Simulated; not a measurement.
# Simulated STM of W(100)-p(2x2)-K surface alloy

Aim: Tersoff-Hamann images and vacuum spectra of W(100)-p(2x2)-K surface alloy.

Calculated with an electronic-structure code; plane-wave DFT, PBE, built-in PAW, in the first sound run; inputs show where later runs differ.

## 1. Set-up

The cell holds 20 atoms: 19 W and 1 K. Its edges and angles: a = 6.320 Å, b = 6.320 Å, c = 24.276 Å, α = 90.0°, β = 90.0°, γ = 90.0°. Vacuum lies along c.

## 2. Relaxation

The structure is relaxed first, because levels and dipoles at a surface follow the positions of the outer atoms.

The input, input.yaml:

```yaml
crystal:
  lattice:
    - [6.32, 0.0, 0.0]
    - [0.0, 6.32, 0.0]
    - [0.0, 0.0, 24.276]
  atoms:
    - { symbol: W, position: [0.0, 0.0, 0.350140056] }
    - { symbol: W, position: [0.0, 0.5, 0.350140056] }
    - { symbol: W, position: [0.5, 0.0, 0.350140056] }
    - { symbol: W, position: [0.5, 0.5, 0.350140056] }
    - { symbol: W, position: [0.25, 0.25, 0.4152249135] }
    - { symbol: W, position: [0.25, 0.75, 0.4152249135] }
    - { symbol: W, position: [0.75, 0.25, 0.4152249135] }
    - { symbol: W, position: [0.75, 0.75, 0.4152249135] }
    - { symbol: W, position: [0.0, 0.0, 0.480309771] }
    - { symbol: W, position: [0.0, 0.5, 0.480309771] }
    - { symbol: W, position: [0.5, 0.0, 0.480309771] }
    - { symbol: W, position: [0.5, 0.5, 0.480309771] }
    - { symbol: W, position: [0.25, 0.25, 0.5453946284] }
    - { symbol: W, position: [0.25, 0.75, 0.5453946284] }
    - { symbol: W, position: [0.75, 0.25, 0.5453946284] }
    - { symbol: W, position: [0.75, 0.75, 0.5453946284] }
    - { symbol: W, position: [0.0, 0.0, 0.6104794859] }
    - { symbol: W, position: [0.0, 0.5, 0.6104794859] }
    - { symbol: W, position: [0.5, 0.0, 0.6104794859] }
    - { symbol: K, position: [0.5, 0.5, 0.649859944] }
kpoints:
  mp_grid: { grid: [5, 5, 1] }
hamiltonian:
  xc: pbe
scf:
  occupations: { method: fermi_dirac, width: 0.1 }
  convergence: { dr2_threshold: 1.0e-08 }
efield:
  axis: 3
  dipole_correction: true
  ramp_position: 0.97
  ramp_width: 0.06
relax:
  f_tol: 0.015
  max_steps: 90
  constraints: [{ sites: [0, 1, 2, 3, 4, 5, 6, 7] }]
output:
  write_potential: true
  write_density: true
  volumetric_format: npy
```

Launch:

```bash
dft run input.yaml --threads 8 --pin off --max-ram 12288MiB --backend cpu --events-out ev --progress --plain --runs-dir out
```

Numbers of over 12 decimals in the logs are rounded to 6 here.

Log:

```text
Engine: dft, x86_64-unknown-linux-gnu
Pseudopotentials: kind: paw
Pseudopotential: W, paw, valence charge 14, recommended cutoff 420 eV (normal), W.paw
Pseudopotential: K, paw, valence charge 9, recommended cutoff 420 eV (normal), K.paw
Functional definition: PBE
  parameter kappa = 0.804
  parameter beta = 0.066725
  exchange = pbe_x(kappa = kappa, mu = beta*pi^2/3)
  correlation = pbe_c(beta = beta)
Crystal: 20 atoms, lattice volume = 969.642 Å³
Basis set: ecut = 420 eV, 19021 PW (Γ), exchange–correlation on 90×90×360 points (8 copies of the dense FFT grid, shifted against one another)
Bands: 165, of which v1, the nominal top of the filled ones, is band 138 counted from 1 (137 counted from 0)
Symmetry: 8 space group operations
Space group: P4mm (ITA 99), of the structure as read, at distance tolerance 9.9e-5 Å
k-points: 6 of 25
Non-local potential: W, projectors of the file, l = 0: 3, l = 1: 2, l = 2: 2, l = 3: 1
Non-local potential: K, projectors of the file, l = 0: 3, l = 1: 2, l = 2: 2
PAW form: soft (Blöchl's): semilocal exchange-correlation on the pseudo side does not see the compensation charge
PAW one-centre angular grid: W, 590 points (default); XC on 64 Gauss nodes
PAW one-centre angular grid: K, 110 points (default); XC on 64 Gauss nodes
Initial density: superposition of atomic densities (neutral atoms: chi_scale 0, normalization atom), corrected by the library's trained network
Initial wavefunctions: pseudopotential atomic-orbital guess
Functional: x = pbe(κ = 0.804, μ = 0.219515), c = pbe(β = 0.066725)
SCF iter   1: F=—  HF=-198829.680354 eV  |F-HF|=—  |Δ(HF+E_count)|=         —  Δρ=5.24e-3  dr2=9.18e-1  ethr=1.77e-3  p=0.251 e·Å  D=4.69e-2 V/Å  ΔV_dip=-1.14 eV  dr2_dipole=1.38e-2  V_vac-E_F(+/−)=3.28/4.42 eV  ⟨swp⟩=10.3  Hψ=5147  notcnv=0
efield: sawtooth ramp at fractional position 0.9700 (set: `efield.ramp_position`, or a place that a band, a saddle search or an elastic batch's reference lends), width 0.0600; the density the first Hamiltonian is built on has a dipole p = 0.251 e·Å; the dipole correction subtracts the counter field D = 4.69e-2 V/Å, which shifts the + side's vacuum level by -1.14 eV against the − side's; the planar-averaged density in the ramp window peaks in size at 1.8e-5 e/Å³
preconditioner: auto → LDOS  [metal: Δε(μ)=0.012 eV  Ē_g=4.696 eV  σ=0.100 eV  W_gap=0.03  n_scr=156 (ndim 8)  ℏωp=13.1 eV  f_vac=0.571  D(μ)=24.28/eV (n_scr^D=148)  β→1.0]
SCF iter   2: F=—  HF=-198829.607599 eV  |F-HF|=—  |Δ(HF+E_count)|=   7.28e-2  Δρ=2.60e-3  dr2=2.80e-1  ethr=3.34e-4  p=0.201 e·Å  D=3.75e-2 V/Å  ΔV_dip=-0.91 eV  dr2_dipole=2.85e-2  V_vac-E_F(+/−)=3.34/4.25 eV  ⟨swp⟩=3.3  Hψ=1675  notcnv=0
SCF iter   3: F=—  HF=-198829.589564 eV  |F-HF|=—  |Δ(HF+E_count)|=   1.80e-2  Δρ=6.59e-4  dr2=1.91e-2  ethr=1.02e-4  p=0.203 e·Å  D=3.79e-2 V/Å  ΔV_dip=-0.92 eV  dr2_dipole=5.71e-3  V_vac-E_F(+/−)=3.35/4.27 eV  ⟨swp⟩=2.0  Hψ=1441  notcnv=0
SCF iter   4: F=—  HF=-198829.588742 eV  |F-HF|=—  |Δ(HF+E_count)|=   8.22e-4  Δρ=3.01e-4  dr2=2.23e-3  ethr=6.94e-6  p=0.191 e·Å  D=3.56e-2 V/Å  ΔV_dip=-0.86 eV  dr2_dipole=1.24e-5  V_vac-E_F(+/−)=3.37/4.23 eV  ⟨swp⟩=2.2  Hψ=1465  notcnv=0
SCF iter   5: F=—  HF=-198829.588521 eV  |F-HF|=—  |Δ(HF+E_count)|=   2.21e-4  Δρ=7.15e-5  dr2=1.32e-4  ethr=8.10e-7  p=0.188 e·Å  D=3.51e-2 V/Å  ΔV_dip=-0.85 eV  dr2_dipole=1.24e-6  V_vac-E_F(+/−)=3.37/4.23 eV  ⟨swp⟩=2.3  Hψ=1375  notcnv=0
SCF iter   6: F=—  HF=-198829.588549 eV  |F-HF|=—  |Δ(HF+E_count)|=   2.86e-5  Δρ=3.90e-5  dr2=3.70e-5  ethr=4.81e-8  p=0.187 e·Å  D=3.49e-2 V/Å  ΔV_dip=-0.85 eV  dr2_dipole=1.09e-6  V_vac-E_F(+/−)=3.38/4.22 eV  ⟨swp⟩=3.0  Hψ=1733  notcnv=0
SCF iter   7: F=—  HF=-198829.588517 eV  |F-HF|=—  |Δ(HF+E_count)|=   3.28e-5  Δρ=1.58e-5  dr2=9.36e-6  ethr=1.35e-8  p=0.186 e·Å  D=3.46e-2 V/Å  ΔV_dip=-0.84 eV  dr2_dipole=2.01e-8  V_vac-E_F(+/−)=3.38/4.22 eV  ⟨swp⟩=2.0  Hψ=1330  notcnv=0
SCF iter   8: F=—  HF=-198829.588838 eV  |F-HF|=—  |Δ(HF+E_count)|=   3.22e-4  Δρ=4.30e-6  dr2=7.25e-7  ethr=3.40e-9  p=0.185 e·Å  D=3.45e-2 V/Å  ΔV_dip=-0.84 eV  dr2_dipole=2.49e-8  V_vac-E_F(+/−)=3.38/4.22 eV  ⟨swp⟩=2.0  Hψ=1346  notcnv=0
SCF iter   9: F=—  HF=-198829.588838 eV  |F-HF|=—  |Δ(HF+E_count)|=   7.04e-8  Δρ=1.44e-6  dr2=5.70e-8  ethr=2.64e-10  p=0.185 e·Å  D=3.45e-2 V/Å  ΔV_dip=-0.84 eV  dr2_dipole=6.61e-10  V_vac-E_F(+/−)=3.38/4.22 eV  ⟨swp⟩=2.5  Hψ=1576  notcnv=0
SCF iter  10: F=—  HF=-198829.588838 eV  |F-HF|=—  |Δ(HF+E_count)|=   4.14e-8  Δρ=5.98e-7  dr2=1.13e-8  ethr=3.64e-12  p=0.185 e·Å  D=3.45e-2 V/Å  ΔV_dip=-0.84 eV  dr2_dipole=1.56e-9  V_vac-E_F(+/−)=3.38/4.22 eV  ⟨swp⟩=11.5  Hψ=7506  notcnv=0
SCF iter  11: F=-198829.588838 eV  HF=-198829.588838 eV  |F-HF|=9.31e-10  |Δ(HF+E_count)|=   4.74e-9  Δρ=2.75e-7  dr2=2.12e-9  ethr=3.64e-12  p=0.185 e·Å  D=3.45e-2 V/Å  ΔV_dip=-0.84 eV  dr2_dipole=4.40e-12  V_vac-E_F(+/−)=3.38/4.22 eV  ⟨swp⟩=10.2  Hψ=6555  notcnv=0
SCF 1 converged in 11 iterations: F = -198829.588838 eV  dr2 = 2.12e-9
  greatest PAW one-centre occupation: 1.000 electrons in one spin orbital (limit 2), on the W atom at site 18 (counted from 0), in its partial waves of l = 0
relax step   1: F+E_penalty+E_count = -198829.58883848 eV  Δ(F+E_penalty+E_count) = +0.000e0 eV  max|allowed force component| = 2.795e0 eV/Å  Δτ_max = 0.0000 Å  (11 SCF iters, accepted)
Initial density: handed on by an earlier stage of this run
Initial wavefunctions: those handed on with the density
iter 1 solved again at ethr=1.11e-3 eV; its pass at ethr=3.10e-3 eV (dr2=3.05e0 eV) is discarded
SCF iter   1: F=—  HF=-198830.520067 eV  |F-HF|=—  |Δ(HF+E_count)|=         —  Δρ=8.56e-3  dr2=3.56e0  ethr=1.11e-3  p=0.185 e·Å  D=3.45e-2 V/Å  ΔV_dip=-0.84 eV  dr2_dipole=6.94e-1  V_vac-E_F(+/−)=3.38/4.22 eV  ⟨swp⟩=1.0  Hψ=3562  notcnv=0
efield: sawtooth ramp at fractional position 0.9700 (set: `efield.ramp_position`, or a place that a band, a saddle search or an elastic batch's reference lends), width 0.0600; the density the first Hamiltonian is built on has a dipole p = 0.185 e·Å; the dipole correction subtracts the counter field D = 3.45e-2 V/Å, which shifts the + side's vacuum level by -0.84 eV against the − side's; the planar-averaged density in the ramp window peaks in size at 1.6e-6 e/Å³
preconditioner: auto → LDOS  [metal: Δε(μ)=0.016 eV  Ē_g=4.792 eV  σ=0.100 eV  W_gap=0.04  n_scr=156 (ndim 8)  ℏωp=13.1 eV  f_vac=0.574  D(μ)=22.56/eV (n_scr^D=122)  β→1.0]
[...]
SCF iter   1: F=—  HF=-198830.695292 eV  |F-HF|=—  |Δ(HF+E_count)|=         —  Δρ=1.78e-4  dr2=6.64e-4  ethr=7.71e-7  p=0.337 e·Å  D=6.29e-2 V/Å  ΔV_dip=-1.53 eV  dr2_dipole=9.41e-6  V_vac-E_F(+/−)=2.69/4.22 eV  ⟨swp⟩=2.8  Hψ=1643  notcnv=0
efield: sawtooth ramp at fractional position 0.9700 (set: `efield.ramp_position`, or a place that a band, a saddle search or an elastic batch's reference lends), width 0.0600; the density the first Hamiltonian is built on has a dipole p = 0.337 e·Å; the dipole correction subtracts the counter field D = 6.29e-2 V/Å, which shifts the + side's vacuum level by -1.53 eV against the − side's; the planar-averaged density in the ramp window peaks in size at 1.4e-6 e/Å³
preconditioner: auto → LDOS  [metal: Δε(μ)=0.009 eV  Ē_g=4.788 eV  σ=0.100 eV  W_gap=0.02  n_scr=156 (ndim 8)  ℏωp=13.1 eV  f_vac=0.565  D(μ)=23.47/eV (n_scr^D=140)  β→1.0]
SCF iter   2: F=—  HF=-198830.695244 eV  |F-HF|=—  |Δ(HF+E_count)|=   4.76e-5  Δρ=5.75e-5  dr2=1.07e-4  ethr=2.41e-7  p=0.337 e·Å  D=6.28e-2 V/Å  ΔV_dip=-1.53 eV  dr2_dipole=2.00e-6  V_vac-E_F(+/−)=2.69/4.22 eV  ⟨swp⟩=2.0  Hψ=1503  notcnv=0
SCF iter   3: F=—  HF=-198830.695227 eV  |F-HF|=—  |Δ(HF+E_count)|=   1.70e-5  Δρ=2.51e-5  dr2=2.63e-5  ethr=3.90e-8  p=0.337 e·Å  D=6.29e-2 V/Å  ΔV_dip=-1.53 eV  dr2_dipole=7.75e-7  V_vac-E_F(+/−)=2.69/4.22 eV  ⟨swp⟩=3.8  Hψ=2154  notcnv=0
SCF iter   4: F=—  HF=-198830.695217 eV  |F-HF|=—  |Δ(HF+E_count)|=   1.04e-5  Δρ=7.92e-6  dr2=2.30e-6  ethr=9.55e-9  p=0.337 e·Å  D=6.28e-2 V/Å  ΔV_dip=-1.53 eV  dr2_dipole=1.38e-7  V_vac-E_F(+/−)=2.69/4.22 eV  ⟨swp⟩=2.0  Hψ=1343  notcnv=0
SCF iter   5: F=—  HF=-198830.695530 eV  |F-HF|=—  |Δ(HF+E_count)|=   3.13e-4  Δρ=2.29e-6  dr2=2.05e-7  ethr=8.36e-10  p=0.337 e·Å  D=6.28e-2 V/Å  ΔV_dip=-1.53 eV  dr2_dipole=1.87e-8  V_vac-E_F(+/−)=2.69/4.22 eV  ⟨swp⟩=2.0  Hψ=1373  notcnv=0
SCF iter   6: F=—  HF=-198830.695530 eV  |F-HF|=—  |Δ(HF+E_count)|=   2.28e-8  Δρ=7.57e-7  dr2=1.21e-8  ethr=7.46e-11  p=0.337 e·Å  D=6.28e-2 V/Å  ΔV_dip=-1.53 eV  dr2_dipole=3.09e-10  V_vac-E_F(+/−)=2.69/4.22 eV  ⟨swp⟩=2.0  Hψ=1383  notcnv=0
SCF iter   7: F=-198830.695530 eV  HF=-198830.695530 eV  |F-HF|=6.69e-10  |Δ(HF+E_count)|=   1.80e-9  Δρ=2.49e-7  dr2=1.02e-9  ethr=3.64e-12  p=0.337 e·Å  D=6.28e-2 V/Å  ΔV_dip=-1.53 eV  dr2_dipole=1.28e-11  V_vac-E_F(+/−)=2.69/4.22 eV  ⟨swp⟩=10.5  Hψ=7079  notcnv=0
SCF 7 converged in 7 iterations: F = -198830.695530 eV  dr2 = 1.02e-9
relax step   7: F+E_penalty+E_count = -198830.69552980 eV  Δ(F+E_penalty+E_count) = -3.864e-4 eV  max|allowed force component| = 6.459e-3 eV/Å  Δτ_max = 0.0030 Å  (7 SCF iters, accepted)
NSCF: frozen V_eff on 6 k-points
the band table was solved once a step of the walk had ended and its energy, with any forces and stress, was formed, with the checks that follow a solve (4028 applications of the Hamiltonian). They found nothing against the state; the energy, forces and stress were not computed again (output.eigenvalues in the input reference)
WARN: The output density's exchange-correlation potential varies sharply where the density is thin. Do not read a vacuum level from v_tot or v_xc, or from such a field of the output density. On a cell that repeats whose density bears no net charge and no dipole along the vacuum's axis use v_es (v_loc + v_h of the components); under efield.dipole_correction with no amplitude use v_es + v_field, which holds any externa [...]
SCF converged after 7 iterations
Free energy (F): -198830.695530 eV
Harris-Foulkes:  -198830.695530 eV  (|F-HF|=6.69e-10)
Internal energy: -198829.948714 eV  (E = F + TS)
E sigma→0 (E₀):  -198830.322122 eV
Entropy (-TS):   -0.746816 eV (-37.341 meV/atom)
Fermi energy:    4.933878 eV
Dipole field:    D = 0.062843 V/Å  (p = 0.336747 e·Å, saw-weighted, corrected)
Work function:   Φ+ = 2.6946 eV   Φ− = 4.2202 eV
Levels:          The Fermi level and band energies are counted from a zero that moves with the ramp; work functions are not
--- Per-component energies (eV) ---
  E_band       = -6262.077431
  E_kinetic    = 8758.623676
  E_local      = -324467.764253  (includes V_loc(G=0)·N_el)
  E_nonlocal   = 43.199633
  E_hartree    = 158231.491825
  E_xc         = -5177.823956
  E_vxc        = -4663.462855  (∫ρ·V_xc dr)
  E_paw        = -163470.634620  (= ΣΔE_a)
  E_vpaw       = -2404.101009  (= ΣTr[D̂ρ^β])
  E_aug_tail   = -0.001115  (compensation charges beyond the density's cutoff)
  E_efield     = 0.010581  (sawtooth field / dipole correction)
  E_vefield    = 8.441403  (∫n·V_field dr)
  E_ewald      = 127252.949516
  E_smearing   = -0.746816  (= −TS)
  E_closure    = 0.000000  (closes the sum)
  Σ components = -198830.695530   (vs F -198830.695530, Δ=0.00e0)
--- Forces (eV/Å), atoms counted from 1 ---
  atom   1  W      0.00000000     0.00000000     1.49615045
  atom   2  W      0.00000000     0.00000000     1.22315642
  atom   3  W      0.00000000    -0.00000000     1.22315642
  atom   4  W      0.00000000     0.00000000     1.25871344
  atom   5  W      0.04264808     0.04264808    -1.29760086
  atom   6  W      0.04264808    -0.04264808    -1.29760086
  atom   7  W     -0.04264808     0.04264808    -1.29760086
  atom   8  W     -0.04264808    -0.04264808    -1.29760086
  atom   9  W      0.00000000     0.00000000     0.00645399
  atom  10  W      0.00000000    -0.00000000     0.00193848
  atom  11  W     -0.00000000     0.00000000     0.00193848
  atom  12  W      0.00000000     0.00000000     0.00137973
  atom  13  W      0.00091504     0.00091504    -0.00529739
  atom  14  W      0.00091504    -0.00091504    -0.00529739
  atom  15  W     -0.00091504     0.00091504    -0.00529739
  atom  16  W     -0.00091504    -0.00091504    -0.00529739
  atom  17  W      0.00000000    -0.00000000     0.00645872
  atom  18  W     -0.00000000     0.00000000    -0.00409988
  atom  19  W     -0.00000000    -0.00000000    -0.00409988
  atom  20  K      0.00000000    -0.00000000     0.00045233
  max |Σ_I F_I| component: 5.71e-6 eV/Å
--- Band table (eV; the first three rows and the last of 6) ---
  k-point 0: bands = [... 134 lower, 4.8196, 4.8196, 4.9877, 5.0227, 5.1529, 5.1529, 5.1885, 5.7970, ... 23 higher]
  k-point 1: bands = [... 134 lower, 4.7751, 4.8315, 4.9445, 4.9810, 5.1701, 5.2649, 5.4349, 5.5761, ... 23 higher]
  k-point 2: bands = [... 134 lower, 4.6937, 4.7809, 4.9360, 4.9565, 5.2613, 5.3584, 5.3990, 5.5740, ... 23 higher]
  k-point 5: bands = [... 134 lower, 4.6389, 4.6900, 4.7431, 4.7793, 4.8358, 4.9269, 4.9753, 5.0032, ... 23 higher]
--- Relaxed structure (7 steps of the walk, 7 accepted, 0 SCFs on fresh bases) ---
  F+E_penalty+E_count = -198830.69552980 eV   max|allowed force component| = 6.459e-3 eV/Å
  atoms:
    - { symbol: W, position: [0.0, 0.0, 0.350140] }
    - { symbol: W, position: [0.0, 0.500000, 0.350140] }
    - { symbol: W, position: [0.500000, 0.0, 0.350140] }
    - { symbol: W, position: [0.500000, 0.500000, 0.350140] }
    - { symbol: W, position: [0.250000, 0.250000, 0.415225] }
    - { symbol: W, position: [0.250000, 0.75, 0.415225] }
    - { symbol: W, position: [0.75, 0.250000, 0.415225] }
    - { symbol: W, position: [0.75, 0.75, 0.415225] }
    - { symbol: W, position: [1.3398607969391787e-18, 0, 0.482105] }
    - { symbol: W, position: [-2.828533161200255e-19, 0.500000, 0.479931] }
    - { symbol: W, position: [0.500000, 0, 0.479931] }
    - { symbol: W, position: [0.500000, 0.500000, 0.480704] }
    - { symbol: W, position: [0.251572, 0.251572, 0.547983] }
    - { symbol: W, position: [0.251572, 0.748428, 0.547983] }
    - { symbol: W, position: [0.748428, 0.251572, 0.547983] }
    - { symbol: W, position: [0.748428, 0.748428, 0.547983] }
    - { symbol: W, position: [-2.494930214612744e-18, 0, 0.607136] }
    - { symbol: W, position: [-4.773134814516048e-18, 0.500000, 0.604084] }
    - { symbol: W, position: [0.500000, 0, 0.604084] }
    - { symbol: K, position: [0.500000, 0.500000, 0.677938] }
```

Elapsed: 98 s, on 8 threads of AMD EPYC 7B13 (Zen 3), shared host; peak memory 4.4 GiB; 12 min of CPU time.

Relaxation path:

```tsv
step	energy less that of the first step (eV)	largest force component (eV/Å)
1	0.0000	2.7948
2	-0.7358	1.1779
3	-0.9970	0.6301
4	-1.0833	0.2679
5	-1.1048	0.0537
6	-1.1063	0.0386
7	-1.1067	0.0065
```

Forces are held to the 8 operations that the run works with; a distortion that breaks them can't arise in this run.

The atoms that moved most (Å):

```tsv
atom	dx	dy	dz	length
K20	0.000	0.000	0.682	0.682
W18	0.000	0.000	-0.155	0.155
W19	0.000	0.000	-0.155	0.155
W17	0.000	0.000	-0.081	0.081
W16	-0.010	-0.010	0.063	0.064
W15	-0.010	0.010	0.063	0.064
W14	0.010	-0.010	0.063	0.064
W13	0.010	0.010	0.063	0.064
```

Final coordinates:

```cif
data_structure
_symmetry_space_group_name_H-M 'P 1'
_symmetry_Int_Tables_number 1
_cell_length_a 6.3200
_cell_length_b 6.3200
_cell_length_c 24.2760
_cell_angle_alpha 90.000
_cell_angle_beta 90.000
_cell_angle_gamma 90.000
_cell_volume 969.64
loop_
_atom_site_label
_atom_site_type_symbol
_atom_site_fract_x
_atom_site_fract_y
_atom_site_fract_z
_atom_site_occupancy
W1 W 0.00000 0.00000 0.35014 1
W2 W 0.00000 0.50000 0.35014 1
W3 W 0.50000 0.00000 0.35014 1
W4 W 0.50000 0.50000 0.35014 1
W5 W 0.25000 0.25000 0.41522 1
W6 W 0.25000 0.75000 0.41522 1
W7 W 0.75000 0.25000 0.41522 1
W8 W 0.75000 0.75000 0.41522 1
W9 W 0.00000 0.00000 0.48211 1
W10 W 0.00000 0.50000 0.47993 1
W11 W 0.50000 0.00000 0.47993 1
W12 W 0.50000 0.50000 0.48070 1
W13 W 0.25157 0.25157 0.54798 1
W14 W 0.25157 0.74843 0.54798 1
W15 W 0.74843 0.25157 0.54798 1
W16 W 0.74843 0.74843 0.54798 1
W17 W 0.00000 0.00000 0.60714 1
W18 W 0.00000 0.50000 0.60408 1
W19 W 0.50000 0.00000 0.60408 1
K20 K 0.50000 0.50000 0.67794 1
```

This step gave:

```
energy at zero smearing        : -198830.3221 eV
work function, upper face      : 2.695 eV
work function, lower face      : 4.220 eV
dipole along the normal        : 0.3367 e·Å
step between the vacuum levels : -1.526 eV
```

The relaxation took 7 steps and lowered the energy by 1.1 eV; the largest force on the free atoms ends at 0.0065 eV/Å.

The work function of the upper face is 2.69 eV.

(Continued in part 2 of 3.)

[Logs are printed without paths, hosts, clocks, repeated set-up lines and the standing remarks that a program may print on its own settings, such as how far it seeks lower states.]

[Hosts, paths, dates, database ids (printed as entryN), source tags and the programs' standing remarks are cut or masked in the printed files.]
